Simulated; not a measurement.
# Dielectric response of BaF2 (111) films, part 2 of 4

How well do thin fluorite BaF2 (111) films screen a perpendicular field?

Plane-wave DFT, PBE, built-in PAW (set soft_1); PAW set soft_1 (the session's first sound run).

So far. Step 2 (Relaxation, 6 atoms, units 2): The gap is 6.15 eV, with the valence edge 7.31 eV and the conduction edge 1.16 eV under the upper vacuum level. Step 3 (Single point, 6 atoms, units 2, field 0.05 V/Å): The dipole is 0.0195 e·Å, and the gap on the mesh 6.091 eV.

## (4) Single point, 6 atoms, units 2, field -0.05 V/Å

input.yaml

```yaml
crystal:
  lattice:
    - [4.3840620409, 0.0, 0.0]
    - [-2.1920310205, 3.7967090992, 0.0]
    - [0.0, 0.0, 23.3693575035]
  atoms:
    - { symbol: F, position: [0.6666666667, 0.3333333333, 0.387504197] }
    - { symbol: Ba, position: [0.3333333333, 0.6666666667, 0.4232476283] }
    - { symbol: F, position: [0.0, 0.0, 0.4638723125] }
    - { symbol: F, position: [0.3333333333, 0.6666666667, 0.5361276816] }
    - { symbol: Ba, position: [0.0, 0.0, 0.5767523772] }
    - { symbol: F, position: [0.6666666667, 0.3333333333, 0.6124958034] }
kpoints:
  mp_grid: { grid: [6, 6, 1] }
hamiltonian:
  xc: pbe
  pseudopotentials: { kind: paw, paw: { folder: soft_1 } }
scf:
  occupations: { method: fixed }
  convergence: { dr2_threshold: 1.0e-10 }
efield:
  axis: 3
  dipole_correction: true
  ramp_position: 0.97
  ramp_width: 0.06
  amplitude: -0.05
output:
  write_potential: true
  write_density: true
  volumetric_format: npy
```

Command:

```sh
> dft run input.yaml --threads 4 --pin off --max-ram 8192MiB --backend cpu --events-out ev --progress --plain --runs-dir out
```

Numbers of over 12 decimals in the logs are rounded to 6 here.

The log of the run:

```text
[...]
Crystal: 6 atoms, lattice volume = 388.983 Å³
Basis set: ecut = 420 eV, 7693 PW (Γ)
Bands: 30, of which v1, the nominal top of the filled ones, is band 24 counted from 1 (23 counted from 0)
Symmetry: 6 space group operations
k-points: 7 of 36 (time reversal used)
[...]
k-point 0: bands = [... 20 lower, -4.1792, -4.1792, -4.0957, -4.0957, 2.0612, 2.4549, 3.2200, 3.9539, ... 2 higher]
  k-point 1: bands = [... 20 lower, -4.2163, -4.1528, -4.0875, -4.0604, 2.4029, 2.7309, 3.5234, 3.9672, ... 2 higher]
  k-point 2: bands = [... 20 lower, -4.2491, -4.1498, -4.1158, -4.0584, 3.1443, 3.3575, 3.6576, 4.3006, ... 2 higher]
  k-point 6: bands = [... 20 lower, -4.2521, -4.1711, -4.1383, -4.1312, 3.6864, 3.8104, 3.9274, 4.3708, ... 2 higher]
[key lines of the parts left out:]
SCF converged after 12 iterations
Free energy (F): -15144.603406 eV
Fermi energy:    -4.029375 eV
Dipole field:    D = -0.009063 V/Å  (p = -0.019482 e·Å, saw-weighted, corrected)
```

The job ended after 3.3 s (4 threads of Arm Neoverse V1, shared host; peak memory 0.58 GiB).

The dipole is -0.0195 e·Å, and the gap on the mesh 6.091 eV.

## (5) Response with the atoms held, 6 atoms, units 2

This step: plane-wave DFT, PBE, built-in PAW (set soft_1); response to a field along the normal, atoms held; PAW set soft_1.

The two fields give this film's response with the atoms held: the electronic part.

Numbers from this step:

| Quantity | Value |
| --- | --- |
| equivalent conductor thickness p/(ε₀AE) | 4.236 Å |
| distance between the outer atoms | 5.258 Å |
| thickness | 7.159 Å |

Local field over the applied field, running mean. From the potentials at -0.05 and 0.05 V/Å; running mean over 3.58 Å, taken twice. Table of local field over applied field by z:

z (Å), local field over applied field and a bar from the least value:
```
      4.5      0.997 ##############################
      5.0      0.990 ##############################
      5.5      0.976 #############################
      6.0      0.951 ############################
      6.5      0.911 ##########################
      7.0      0.858 #######################
      7.5      0.793 ####################
      8.0      0.721 ################
      8.5      0.647 ############
      9.0      0.577 ########
      9.5      0.518 #####
     10.0      0.473 ###
     10.5      0.441 #
     11.0      0.422 
     11.5      0.414 
     12.0      0.415 
     12.5      0.426 #
     13.0      0.448 ##
     13.5      0.483 ####
     14.0      0.532 ######
     14.5      0.594 #########
     15.0      0.666 #############
     15.5      0.741 #################
     16.0      0.811 ####################
     16.5      0.873 ########################
     17.0      0.923 ##########################
     17.5      0.959 ############################
     18.0      0.981 #############################
     18.5      0.992 ##############################
     19.0      0.997 ##############################
```

Electrons, planar mean, per unit field. Induced electron density against z:

```tsv
z (Å)	induced electron density (e/Å³ per V/Å)
4.5	6.5e-7
5.0	2.2e-6
5.5	7.9e-6
6.0	2.7e-5
6.5	8.7e-5
7.0	2.6e-4
7.5	7.0e-4
8.0	0.00167
8.5	0.00261
9.0	0.00225
9.5	2.8e-4
10.0	4.2e-5
10.5	-0.00144
11.0	-9.1e-4
11.5	-4.0e-4
12.0	5.4e-4
12.5	0.00172
13.0	6.7e-4
13.5	2.0e-5
14.0	-0.00100
14.5	-0.00205
15.0	-0.00252
15.5	-0.00136
16.0	-5.5e-4
16.5	-1.9e-4
17.0	-6.4e-5
17.5	-2.0e-5
18.0	-5.7e-6
18.5	-1.6e-6
19.0	-4.2e-7
```

By hand: between -0.05 and 0.05 V/Å the dipole changes by 0.03896 e·Å, a slope of 0.3896 e·Å²/V. A perfect conductor of thickness t has p = ε₀AEt, so t = 180.95 × 0.3896 / 16.645 = 4.24 Å (e/ε₀ = 180.95 V·Å, A in Å²).

The induced dipole is that of a conductor 4.24 Å thick.

## (6) Relaxing in the field, 6 atoms, field 0.05 V/Å

This step: plane-wave DFT, PBE, built-in PAW (set soft_1); PAW set soft_1.

Now the atoms may follow the field. A weak field makes forces of meV/Å to tens of meV/Å, so the force tolerance is set well below the usual one.

Edit input.yaml of step 4 so:

```diff
@@ -25,3 +25,6 @@
   ramp_width: 0.06
-  amplitude: -0.05
+  amplitude: 0.05
+relax:
+  f_tol: 0.0006
+  max_steps: 70
 output:
```

The log of the run:

```text
[...]
Crystal: 6 atoms, lattice volume = 388.983 Å³
Basis set: ecut = 420 eV, 7693 PW (Γ), exchange–correlation on 60×60×320 points (8 copies of the dense FFT grid, shifted against one another)
Bands: 30, of which v1, the nominal top of the filled ones, is band 24 counted from 1 (23 counted from 0)
Symmetry: 6 space group operations
k-points: 7 of 36 (time reversal used)
[...]
SCF iter   1: F=—  HF=-15148.980472 eV  |F-HF|=—  |Δ(HF+E_count)|=         —  Δρ=5.72e-2  dr2=1.40e1  ethr=3.10e-3  p=0.035 e·Å  D=1.62e-2 V/Å  ΔV_dip=-0.38 eV  dr2_dipole=2.40e-4  V_vac-E_F(+/−)=13.97/13.28 eV  ⟨swp⟩=5.4  Hψ=902  notcnv=0  defer=23
[...]
SCF iter  12: F=-15144.603435 eV  HF=-15144.603435 eV  |F-HF|=5.46e-12  |Δ(HF+E_count)|=  2.69e-10  Δρ=1.51e-7  dr2=2.98e-11  ethr=1.00e-12  p=0.019 e·Å  D=9.06e-3 V/Å  ΔV_dip=-0.21 eV  dr2_dipole=2.31e-16  V_vac-E_F(+/−)=7.70/6.85 eV  ⟨swp⟩=6.6  Hψ=1062  notcnv=0
SCF 1 converged in 12 iterations: F = -15144.603435 eV  dr2 = 2.98e-11
[...]
relax step   1: F+E_penalty+E_count = -15144.60343465 eV  Δ(F+E_penalty+E_count) = +0.000e0 eV  max|allowed force component| = 5.160e-2 eV/Å  Δτ_max = 0.0000 Å  (12 SCF iters, accepted)
[...]
SCF iter   9: F=-15144.599646 eV  HF=-15144.599646 eV  |F-HF|=6.73e-11  |Δ(HF+E_count)|=  3.15e-10  Δρ=1.71e-7  dr2=2.86e-11  ethr=1.00e-12  p=0.078 e·Å  D=3.63e-2 V/Å  ΔV_dip=-0.85 eV  dr2_dipole=7.88e-15  V_vac-E_F(+/−)=7.31/7.09 eV  ⟨swp⟩=6.0  Hψ=1036  notcnv=0
SCF 2 converged in 9 iterations: F = -15144.599646 eV  dr2 = 2.86e-11
relax step   2: F+E_penalty+E_count = -15144.59964607 eV  Δ(F+E_penalty+E_count) = +3.789e-3 eV  max|allowed force component| = 1.848e-1 eV/Å  Δτ_max = 0.0210 Å  (9 SCF iters, rejected (line search))
SCF iter   1: F=—  HF=-15144.605961 eV  |F-HF|=—  |Δ(HF+E_count)|=         —  Δρ=4.85e-4  dr2=4.42e-3  ethr=9.29e-5  p=0.078 e·Å  D=3.63e-2 V/Å  ΔV_dip=-0.85 eV  dr2_dipole=2.00e-3  V_vac-E_F(+/−)=7.33/7.11 eV  ⟨swp⟩=3.9  Hψ=459  notcnv=0  defer=27
[...]
SCF iter   9: F=-15144.603754 eV  HF=-15144.603754 eV  |F-HF|=1.46e-11  |Δ(HF+E_count)|=  2.20e-10  Δρ=1.19e-7  dr2=1.69e-11  ethr=1.00e-12  p=0.032 e·Å  D=1.50e-2 V/Å  ΔV_dip=-0.35 eV  dr2_dipole=5.34e-13  V_vac-E_F(+/−)=7.65/6.93 eV  ⟨swp⟩=6.0  Hψ=1036  notcnv=0
SCF 3 converged in 9 iterations: F = -15144.603754 eV  dr2 = 1.69e-11
relax step   3: F+E_penalty+E_count = -15144.60375426 eV  Δ(F+E_penalty+E_count) = -3.196e-4 eV  max|allowed force component| = 4.655e-4 eV/Å  Δτ_max = 0.0048 Å  (9 SCF iters, accepted)
SCF iter   1: F=—  HF=-15144.603754 eV  |F-HF|=—  |Δ(HF+E_count)|=         —  Δρ=5.60e-6  dr2=2.77e-7  ethr=8.19e-9  p=0.032 e·Å  D=1.50e-2 V/Å  ΔV_dip=-0.35 eV  dr2_dipole=1.35e-10  V_vac-E_F(+/−)=7.65/6.93 eV  ⟨swp⟩=2.3  Hψ=407  notcnv=0  defer=16
[...]
SCF iter   5: F=-15144.603754 eV  HF=-15144.603754 eV  |F-HF|=2.55e-11  |Δ(HF+E_count)|=  5.09e-11  Δρ=1.19e-7  dr2=2.89e-11  ethr=1.00e-12  p=0.032 e·Å  D=1.50e-2 V/Å  ΔV_dip=-0.35 eV  dr2_dipole=7.10e-16  V_vac-E_F(+/−)=7.65/6.93 eV  ⟨swp⟩=6.0  Hψ=1032  notcnv=0
SCF 4 converged in 5 iterations: F = -15144.603754 eV  dr2 = 2.89e-11
relax step   4: F+E_penalty+E_count = -15144.60375436 eV  Δ(F+E_penalty+E_count) = -9.432e-8 eV  max|allowed force component| = 1.475e-4 eV/Å  Δτ_max = 0.0002 Å  (5 SCF iters, accepted)
NSCF: frozen V_eff on 7 k-points
the band table was solved once a step of the walk had ended and its energy, with any forces and stress, was formed, with the checks that follow a solve (1430 applications of the Hamiltonian). They found nothing against the state; the energy, forces and stress were not computed again (output.eigenvalues in the input reference)
[...]
SCF converged after 5 iterations
[...]
Free energy (F): -15144.603754 eV
[...]
Internal energy: -15144.603754 eV  (E = F + TS)
E sigma→0 (E₀):  -15144.603754 eV
Fermi energy:    -4.047028 eV
Dipole field:    D = 0.015011 V/Å  (p = 0.032268 e·Å, saw-weighted, corrected)
Work function:   not extracted (applied field tilts the vacuum); planar V_es + V_field profile in the machine report
[...]
--- Forces (eV/Å), atoms counted from 1 ---
  atom   1  F      0.00000000     0.00000000    -0.00002595
  atom   2  Ba     0.00000000    -0.00000000    -0.00009743
  atom   3  F      0.00000000     0.00000000    -0.00014757
  atom   4  F     -0.00000000     0.00000000     0.00013898
  atom   5  Ba     0.00000000     0.00000000     0.00009841
  atom   6  F     -0.00000000    -0.00000000     0.00003322
  max |Σ_I F_I| component: 3.33e-7 eV/Å
--- Band table (eV; the first three rows and the last of 7) ---
  k-point 0: bands = [... 20 lower, -4.1494, -4.1494, -4.1252, -4.1252, 2.0879, 2.4321, 3.2793, 3.9626, ... 2 higher]
  k-point 1: bands = [... 20 lower, -4.2019, -4.1423, -4.1018, -4.0771, 2.4390, 2.6976, 3.5848, 3.9746, ... 2 higher]
  k-point 2: bands = [... 20 lower, -4.2337, -4.1379, -4.1315, -4.0795, 3.1955, 3.3118, 3.6577, 4.3207, ... 2 higher]
  k-point 6: bands = [... 20 lower, -4.2308, -4.1725, -4.1628, -4.1607, 3.6876, 3.8627, 3.8788, 4.4167, ... 2 higher]
--- Relaxed structure (4 steps of the walk, 3 accepted, 0 SCFs on fresh bases) ---
  F+E_penalty+E_count = -15144.60375436 eV   max|allowed force component| = 1.475e-4 eV/Å
  atoms:
    - { symbol: F, position: [0.666667, 0.333333, 0.387321] }
    - { symbol: Ba, position: [0.333333, 0.666667, 0.423433] }
    - { symbol: F, position: [0, 0, 0.463880] }
    - { symbol: F, position: [0.333333, 0.666667, 0.536131] }
    - { symbol: Ba, position: [0, 0, 0.576936] }
    - { symbol: F, position: [0.666667, 0.333333, 0.612299] }
```

The job ended after 8 s (4 threads; peak memory 0.6 GiB; 30 s of CPU time).

Hardly anything moved in the relaxation; the energy changed by under 0.2 meV an atom.

This step gave:

| Quantity | Value |
| --- | --- |
| gap on the k-mesh | 6.135 eV |
| dipole along the normal | 0.03227 e·Å |

The relaxation took 4 steps and lowered the energy by 3.2e-4 eV; the largest force on the free atoms ends at 1.5e-4 eV/Å.

The dipole is 0.0323 e·Å, and the gap on the mesh 6.135 eV.

## (7) Field on, atoms free, 6 atoms, field -0.05 V/Å

The opposite sign, again from the field-free geometry; the difference of the two cancels what relaxes without a field.

Edit input.yaml of step 6 so:

```diff
@@ -25,3 +25,3 @@
   ramp_width: 0.06
-  amplitude: 0.05
+  amplitude: -0.05
 relax:
```

The log of the run:

```text
[...]
Crystal: 6 atoms, lattice volume = 388.983 Å³
Basis set: ecut = 420 eV, 7693 PW (Γ), exchange–correlation on 60×60×320 points (8 copies of the dense FFT grid, shifted against one another)
Bands: 30, of which v1, the nominal top of the filled ones, is band 24 counted from 1 (23 counted from 0)
Symmetry: 6 space group operations
k-points: 7 of 36 (time reversal used)
[...]
F+E_penalty+E_count = -15144.60375436 eV   max|allowed force component| = 1.472e-4 eV/Å
  atoms:
    - { symbol: F, position: [0.666667, 0.333333, 0.387701] }
    - { symbol: Ba, position: [0.333333, 0.666667, 0.423064] }
    - { symbol: F, position: [0, 0, 0.463869] }
    - { symbol: F, position: [0.333333, 0.666667, 0.536120] }
    - { symbol: Ba, position: [0, 0, 0.576567] }
    - { symbol: F, position: [0.666667, 0.333333, 0.612679] }
[key lines of the parts left out:]
SCF converged after 5 iterations
Free energy (F): -15144.603754 eV
Fermi energy:    -4.047028 eV
Dipole field:    D = -0.015011 V/Å  (p = -0.032268 e·Å, saw-weighted, corrected)
```

Elapsed: 8 s, on 4 threads; peak memory 0.6 GiB.

Hardly anything moved in the relaxation; the energy changed by under 0.2 meV an atom.

The relaxation took 4 steps and lowered the energy by 3.2e-4 eV; the largest force on the free atoms ends at 1.5e-4 eV/Å.

The dipole is -0.0323 e·Å, and the gap on the mesh 6.135 eV.

## (8) Response with the atoms relaxed, 6 atoms, units 2

This step: plane-wave DFT, PBE, built-in PAW (set soft_1); response to a field along the normal, atoms relaxed; PAW set soft_1.

The two relaxed runs give the static response.

This step gave:

```
equivalent conductor thickness p/(ε₀AE) : 7.016 Å
```

Local field over the applied field, running mean. From the potentials at -0.05 and 0.05 V/Å; running mean over 3.58 Å, taken twice. Local field over applied field against z:

```tsv
z (Å)	local field over applied field
4.09	0.979
4.53	0.995
4.97	0.979
5.26	0.962
5.70	0.957
6.13	0.950
6.57	0.883
7.01	0.771
7.30	0.689
7.74	0.571
8.18	0.460
8.62	0.379
9.06	0.297
9.49	0.173
9.79	0.104
10.22	0.0625
10.66	0.0552
11.10	0.0742
11.54	0.0929
11.83	0.0929
12.27	0.0742
12.71	0.0552
13.15	0.0625
13.58	0.104
13.88	0.173
14.31	0.297
14.75	0.379
15.19	0.460
15.63	0.571
16.07	0.689
16.36	0.771
16.80	0.883
17.23	0.950
17.67	0.957
18.11	0.962
18.40	0.979
18.84	0.995
19.28	0.979
```

The induced dipole is that of a conductor 7.02 Å thick.

## (9) Relaxation, 9 atoms, units 3

This step: plane-wave DFT, PBE, built-in PAW (set soft_1); PAW set soft_1.

System of this step: BaF2 (111), 3 units. The cell holds 9 atoms: 6 F and 3 Ba. Cell: a = 4.384 Å, b = 4.384 Å, c = 26.949 Å, α = 90.0°, β = 90.0°, γ = 120.0°. It derives from BaF2 (fluorite BaF2). Vacuum lies along c.

The next thickness, treated alike, so that differences show the interior and the faces cancel.

input.yaml

```yaml
crystal:
  lattice:
    - [4.38406204, 0.0, 0.0]
    - [-2.19203102, 3.7967091, 0.0]
    - [0.0, 0.0, 26.9489291724]
  atoms:
    - { symbol: F, position: [0.66666667, 0.33333333, 0.3339650322] }
    - { symbol: Ba, position: [0.33333333, 0.66666667, 0.3671720258] }
    - { symbol: F, position: [0.0, 0.0, 0.4003790193] }
    - { symbol: F, position: [0.33333333, 0.66666667, 0.4667930064] }
    - { symbol: Ba, position: [0.0, 0.0, 0.5] }
    - { symbol: F, position: [0.66666667, 0.33333333, 0.5332069936] }
    - { symbol: F, position: [0.0, 0.0, 0.5996209807] }
    - { symbol: Ba, position: [0.66666667, 0.33333333, 0.6328279742] }
    - { symbol: F, position: [0.33333333, 0.66666667, 0.6660349678] }
kpoints:
  mp_grid: { grid: [6, 6, 1] }
hamiltonian:
  xc: pbe
  pseudopotentials: { kind: paw, paw: { folder: soft_1 } }
scf:
  occupations: { method: fixed }
  convergence: { dr2_threshold: 1.0e-09 }
efield:
  axis: 3
  dipole_correction: true
  ramp_position: 0.97
  ramp_width: 0.06
relax:
  f_tol: 0.003
  max_steps: 100
output:
  eigenvalues: true
  write_potential: true
  write_density: true
  volumetric_format: npy
  elf: true
```

The log of the run:

```text
[...]
Crystal: 9 atoms, lattice volume = 448.565 Å³
Basis set: ecut = 420 eV, 8797 PW (Γ), exchange–correlation on 60×60×384 points (8 copies of the dense FFT grid, shifted against one another)
Bands: 45, of which v1, the nominal top of the filled ones, is band 36 counted from 1 (35 counted from 0)
Symmetry: 6 space group operations
[...]
- { symbol: Ba, position: [0.333333, 0.666667, 0.366000] }
    - { symbol: F, position: [0, 0, 0.400488] }
    - { symbol: F, position: [0.333333, 0.666667, 0.465316] }
    - { symbol: Ba, position: [0, 0, 0.500000] }
    - { symbol: F, position: [0.666667, 0.333333, 0.534684] }
    - { symbol: F, position: [0, 0, 0.599512] }
    - { symbol: Ba, position: [0.666667, 0.333333, 0.634000] }
    - { symbol: F, position: [0.333333, 0.666667, 0.665058] }
[key lines of the parts left out:]
SCF converged after 6 iterations
Free energy (F): -22717.169766 eV
Fermi energy:    -3.087441 eV
Dipole field:    D = 0.000000 V/Å  (p = 0.000000 e·Å, saw-weighted, corrected)
Work function:   Φ+ = 7.3435 eV   Φ− = 7.3435 eV
```

The job ended after 27 s (4 threads; peak memory 0.81 GiB; 1.8 min of CPU time).

Step by step:

```tsv
step	energy less that of the first step (eV)	largest force component (eV/Å)
1	0.0000	0.2563
2	0.2128	1.1126
3	-0.0156	0.0265
4	-0.0159	0.0074
5	-0.0159	0.0031
6	-0.0159	0.0002
```

Relaxation step 2 was tried and not accepted.

The run keeps the 6 symmetry operations that it works with, so distortions that break them were not tested.

The atoms that moved most (Å):

```tsv
atom	dx	dy	dz	length
F4	0.000	0.000	-0.040	0.040
F6	0.000	0.000	0.040	0.040
Ba8	0.000	0.000	0.032	0.032
Ba2	0.000	0.000	-0.032	0.032
F1	0.000	0.000	0.026	0.026
F9	0.000	0.000	-0.026	0.026
```

The relaxation took 6 steps and lowered the energy by 0.016 eV; the largest force on the free atoms ends at 1.9e-4 eV/Å.

The gap is 6.22 eV, with the valence edge 7.34 eV and the conduction edge 1.13 eV under the upper vacuum level.

## (10) Single point, 9 atoms, units 3, field 0.05 V/Å

input.yaml

```yaml
crystal:
  lattice:
    - [4.3840620409, 0.0, 0.0]
    - [-2.1920310205, 3.7967090992, 0.0]
    - [0.0, 0.0, 26.9489291724]
  atoms:
    - { symbol: F, position: [0.6666666667, 0.3333333333, 0.3349417954] }
    - { symbol: Ba, position: [0.3333333333, 0.6666666667, 0.3660002818] }
    - { symbol: F, position: [0.0, 0.0, 0.4004879623] }
    - { symbol: F, position: [0.3333333333, 0.6666666667, 0.4653161818] }
    - { symbol: Ba, position: [0.0, 0.0, 0.4999999977] }
    - { symbol: F, position: [0.6666666667, 0.3333333333, 0.5346838176] }
    - { symbol: F, position: [0.0, 0.0, 0.5995120354] }
    - { symbol: Ba, position: [0.6666666667, 0.3333333333, 0.6339997191] }
    - { symbol: F, position: [0.3333333333, 0.6666666667, 0.6650582089] }
kpoints:
  mp_grid: { grid: [6, 6, 1] }
hamiltonian:
  xc: pbe
  pseudopotentials: { kind: paw, paw: { folder: soft_1 } }
scf:
  occupations: { method: fixed }
  convergence: { dr2_threshold: 1.0e-10 }
efield:
  axis: 3
  dipole_correction: true
  ramp_position: 0.97
  ramp_width: 0.06
  amplitude: 0.05
output:
  write_potential: true
  write_density: true
  volumetric_format: npy
```

The log of the run:

```text
[...]
Crystal: 9 atoms, lattice volume = 448.565 Å³
Basis set: ecut = 420 eV, 8797 PW (Γ)
Bands: 45, of which v1, the nominal top of the filled ones, is band 36 counted from 1 (35 counted from 0)
Symmetry: 6 space group operations
k-points: 7 of 36 (time reversal used)
[...]
k-point 0: bands = [... 32 lower, -3.2021, -3.2021, -3.0430, -3.0430, 3.0437, 3.3632, 4.0869, 4.4525, ... 5 higher]
  k-point 1: bands = [... 32 lower, -3.2129, -3.1832, -3.0551, -3.0329, 3.3757, 3.6888, 4.4154, 4.6782, ... 5 higher]
  k-point 2: bands = [... 32 lower, -3.2202, -3.1873, -3.0908, -3.0355, 4.0948, 4.3437, 4.4265, 4.7905, ... 5 higher]
  k-point 6: bands = [... 32 lower, -3.2842, -3.1505, -3.1110, -3.1059, 4.4934, 4.5636, 4.7786, 4.9758, ... 5 higher]
[key lines of the parts left out:]
SCF converged after 12 iterations
Free energy (F): -22717.170587 eV
Fermi energy:    -3.006892 eV
Dipole field:    D = 0.011709 V/Å  (p = 0.029025 e·Å, saw-weighted, corrected)
```

Run time: 5.9 s. Hardware: 4 threads; peak memory 0.75 GiB.

The dipole is 0.0290 e·Å, and the gap on the mesh 6.051 eV.

## (11) Atoms held, 9 atoms, units 3, field -0.05 V/Å

Edit input.yaml of step 10 so:

```diff
@@ -28,3 +28,3 @@
   ramp_width: 0.06
-  amplitude: 0.05
+  amplitude: -0.05
 output:
```

The log of the run:

```text
[...]
Crystal: 9 atoms, lattice volume = 448.565 Å³
Basis set: ecut = 420 eV, 8797 PW (Γ)
Bands: 45, of which v1, the nominal top of the filled ones, is band 36 counted from 1 (35 counted from 0)
Symmetry: 6 space group operations
k-points: 7 of 36 (time reversal used)
[...]
k-point 0: bands = [... 32 lower, -3.2021, -3.2021, -3.0430, -3.0430, 3.0437, 3.3632, 4.0869, 4.4525, ... 5 higher]
  k-point 1: bands = [... 32 lower, -3.2129, -3.1832, -3.0551, -3.0329, 3.3757, 3.6888, 4.4154, 4.6782, ... 5 higher]
  k-point 2: bands = [... 32 lower, -3.2202, -3.1873, -3.0908, -3.0355, 4.0948, 4.3437, 4.4265, 4.7905, ... 5 higher]
  k-point 6: bands = [... 32 lower, -3.2842, -3.1505, -3.1110, -3.1059, 4.4934, 4.5636, 4.7786, 4.9758, ... 5 higher]
[key lines of the parts left out:]
SCF converged after 12 iterations
Free energy (F): -22717.170587 eV
Fermi energy:    -3.006892 eV
Dipole field:    D = -0.011709 V/Å  (p = -0.029025 e·Å, saw-weighted, corrected)
```

Elapsed: 6 s, on 4 threads; peak memory 0.75 GiB.

The dipole is -0.0290 e·Å, and the gap on the mesh 6.051 eV.

(Part 2 of 4 ends here.)

[Logs are printed without paths, hosts, clocks, repeated set-up lines and the standing remarks that a program may print on its own settings, such as how far it seeks lower states.]

[Hosts, paths, dates, database ids (printed as entryN), source tags and the programs' standing remarks are cut or masked in the printed files.]

[Maps of the electrostatic potential energy from the program leave out the sawtooth potential of an applied field or a dipole correction, so their vacuum need not be flat; planar profiles and work functions include it.]
